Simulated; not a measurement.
**What do other settings change for Ge(100) slab, H on both faces (90 atoms)?**

The cell holds 90 atoms: 54 Ge and 36 H. Its edges and angles: a = 12.002 Å, b = 12.002 Å, c = 20.839 Å, α = 90.0°, β = 90.0°, γ = 90.0°. It derives from Ge (diamond-structure). Diamond-structure Ge (a = 5.658 Å), (100) slab of 6 atomic planes, 3 x 3 surface cells, H on the broken bonds of both faces, 12 Å of vacuum; displaced by a Gaussian of 0.02 Å. Regions: slab, 54 atoms (54 Ge); hydrogen, 36 atoms (36 H). Vacuum lies along c.

Geometry: as in the input.

Reference run: Kohn-Sham DFT, PBE, PAW (set soft_2), plane waves, cutoff 420 eV, Γ point, fixed occupations.

- r.m.s. force component: 0.4008 eV/Å
- gap (highest filled to lowest empty level): 1.222 eV
- SCF cycles: 10
- time: 81 s on 4 threads of Arm Neoverse V1, shared host

Q: Estimate how much each variant changes the results, and its time and memory.
- functional HSE06
- functional r2SCAN (500 eV)
- functional LDA
- functional PBEsol

Differences are against the plane-wave reference (Kohn-Sham DFT, PBE, PAW (set soft_2), plane waves), whose r.m.s. force component is 0.401 eV/Å. Times are for 4 threads of Arm Neoverse V1, shared host. The reference's time includes grids, which some other runs skip.

```tsv
run	Δ force, r.m.s. (meV/Å)	share of r.m.s. force (%)	Δ gap (eV)	cycles	time	host memory (GiB)
reference	-	-	-	10	81 s	3.8
functional HSE06	96.2	24.0	0.818	21	19 min	9.7
functional r2SCAN (500 eV)	103	25.7	0.372	10	2.3 min	8.1
functional LDA	86.4	21.6	-0.163	11	66 s	3.5
functional PBEsol	57.5	14.4	-0.0431	10	64 s	3.8
```

Among the changes of functional, dispersion, potentials or spin set against this reference, functional r2SCAN (500 eV) moves the forces most, by 103 meV/Å r.m.s. (26 %). The gap changes by +0.82 eV with HSE06. 

[Logs are printed without paths, hosts, clocks, repeated set-up lines and the standing remarks that a program may print on its own settings, such as how far it seeks lower states.]

[Hosts, paths, dates, database ids (printed as entryN), source tags and the programs' standing remarks are cut or masked in the printed files.]
